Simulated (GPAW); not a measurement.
# Calculated records

```cif
data_sb2se3
_symmetry_space_group_name_H-M 'P 1'
_symmetry_Int_Tables_number 1
_cell_length_a 4.0636
_cell_length_b 4.0636
_cell_length_c 24.8888
_cell_angle_alpha 90.000
_cell_angle_beta 90.000
_cell_angle_gamma 120.000
_cell_volume 355.93
loop_
_atom_site_label
_atom_site_type_symbol
_atom_site_fract_x
_atom_site_fract_y
_atom_site_fract_z
_atom_site_occupancy
Se1 Se 0.33333 0.66667 0.36161 1
Sb2 Sb 0.66667 0.33333 0.42386 1
Se3 Se 0.00000 0.00000 0.50000 1
Sb4 Sb 0.33333 0.66667 0.57614 1
Se5 Se 0.66667 0.33333 0.63839 1
_calc_subject 'STM contrast on Sb2Se3 quintuple layer monolayer'
_calc_method 'GPAW, PAW setups; slab in vacuum (and 1 further level or step)'
_calc_program 'GPAW 26.7.0'
_calc_settings_of_one_run 'mode pw, cutoff 400 eV, PBE, k mesh (9, 9), fermi-dirac smearing, smearing width 0.05 eV, nbands 160, dipole on, probe 6.8 Å, height 3 Å, vac 9 Å, STM (-1.5, 2) V'
_calc_cost '3 runs, 16 min in all on 1 thread of Intel Xeon Platinum 8375C at 2.90GHz (Ice Lake), shared host (the runs of this entry)'
_calc_notes 'The images are of Tersoff-Hamann type: an s-wave tip, no tip-sample forces, heights closer than in a microscope. The layer’s cell and atoms come from the relaxation; spin-orbit coupling and temperature are left out.'
_calc_work_function_both_faces_fermi_level_placed_in_the_gap_by_the_smearing '5.18 eV'
_calc_ionisation_energy_from_the_upper_face_highest_filled_level_on_the_mesh '5.51 eV'
_calc_electron_affinity_from_the_upper_face_lowest_empty_kohn_sham_level_on_the_mesh '4.98 eV'
_calc_dipole_along_the_normal '3.5e-5 e Å, near the numerical noise'
_calc_corrugation_at_minus_1p5_v '0.538 Å'
_calc_corrugation_at_2_v '0.489 Å'
```

[Logs are printed without paths, hosts, clocks, repeated set-up lines and the standing remarks that a program may print on its own settings, such as how far it seeks lower states.]

[Hosts, paths, dates, database ids (printed as entryN), source tags and the programs' standing remarks are cut or masked in the printed files.]
